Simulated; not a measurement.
# SbW (built on the sites of a database entry of MoP): heat capacity C_V against temperature, fitted and tested on a withheld row

System: SbW (built on the sites of a database entry of MoP), 1 W and 1 Sb in the cell, space group P-6m2. Cell as run: a = 3.513, b = 3.513, c = 3.627 Å, angles 90.0, 90.0, 120.0°, 2 atoms. From the study “Lattice dynamics of SbW (built on the sites of a database entry of MoP)”.

Method: DFT PBEsol, scalar-relativistic, plane waves, PAW. Settings shared by all rows: cutoff 420 eV, 12×12×10 k-mesh, 3×3×2 q-mesh, Methfessel-Paxton occupations, smearing width 0.15 eV. The program's warnings: eigensolver not converged. The q mesh stands for a supercell only 7.3 Å across, so branches between the solved wavevectors are rough. The phonon runs are without spin polarisation, although the cell has an odd electron count. Spin-orbit coupling is left out, which can matter for the heavy elements here. A phonon run warned that its eigensolver left some bands unconverged in a pass. The starting cell was built on a prototype and not taken from a measurement, so the phase need not exist. These are harmonic frequencies at zero temperature: anharmonic shifts, linewidths and thermal expansion are left out.

Harmonic thermodynamic functions per atom, from the density of states. Interpolated from a 3×3×2 q mesh, rough between the solved points.

Computed values, one withheld:

```csv
temperature (K),heat capacity C_V (J/mol-atom/K)
0,0.00
50,8.46
100,17.08
200,22.44
300,?
400,24.27
500,24.51
600,24.64
700,24.72
800,24.77
900,24.81
1000,24.83
```

Q: Choose a law, fit it, and give the withheld heat capacity C_V (temperature = 300 K).

**Law.** At high temperature the harmonic heat capacity approaches 3R as C_V = 3R (1 − Θ²/20T² + b/T⁴), a parabola in 1/T², with Θ the second-moment Debye temperature. Only rows above 0.85 × 3R are used. In symbols, C_V = c0 + c1 w + c2 w², w = 10⁴/T², with heat capacity C_V in J/mol-atom/K.

**Fit.** Least squares on 8 rows gives c0 = 24.942, c1 = -10.9816 and c2 = 3.8944.

```csv
temperature (K),w,computed,fit,computed − fit
200,0.25,22.44,22.440,0.000
400,0.0625,24.27,24.271,-0.001
500,0.04,24.51,24.509,0.001
600,0.027778,24.64,24.640,0.000
700,0.020408,24.72,24.720,0.000
800,0.015625,24.77,24.771,-0.001
900,0.012346,24.81,24.807,0.003
1000,0.01,24.83,24.833,-0.003
```

The intercept, 24.94, stands against 3R = 24.94 J/(mol K). From the linear term, Θ = √(−20 × 10⁴ c1 / c0) = 297 K.

**Prediction.** At temperature = 300 K, w = 0.11111, so the law predicts 23.770 J/mol-atom/K. The computed value is 23.77 J/mol-atom/K, within one unit of its last digit of the prediction. The row lies between fitted rows, so this is an interpolation. The miss is of the size of the rounding of the printed values.

Run time: 4.8 min on 4 threads of Arm Neoverse V1, shared host (DFPT phonons, PBEsol, SbW, 2 atoms, k-mesh 12×12×10, cutoff 420 eV, q-mesh 3×3×2).

[Logs are printed without paths, hosts, clocks, repeated set-up lines and the standing remarks that a program may print on its own settings, such as how far it seeks lower states.]

[Hosts, paths, dates, database ids (printed as entryN), source tags and the programs' standing remarks are cut or masked in the printed files.]
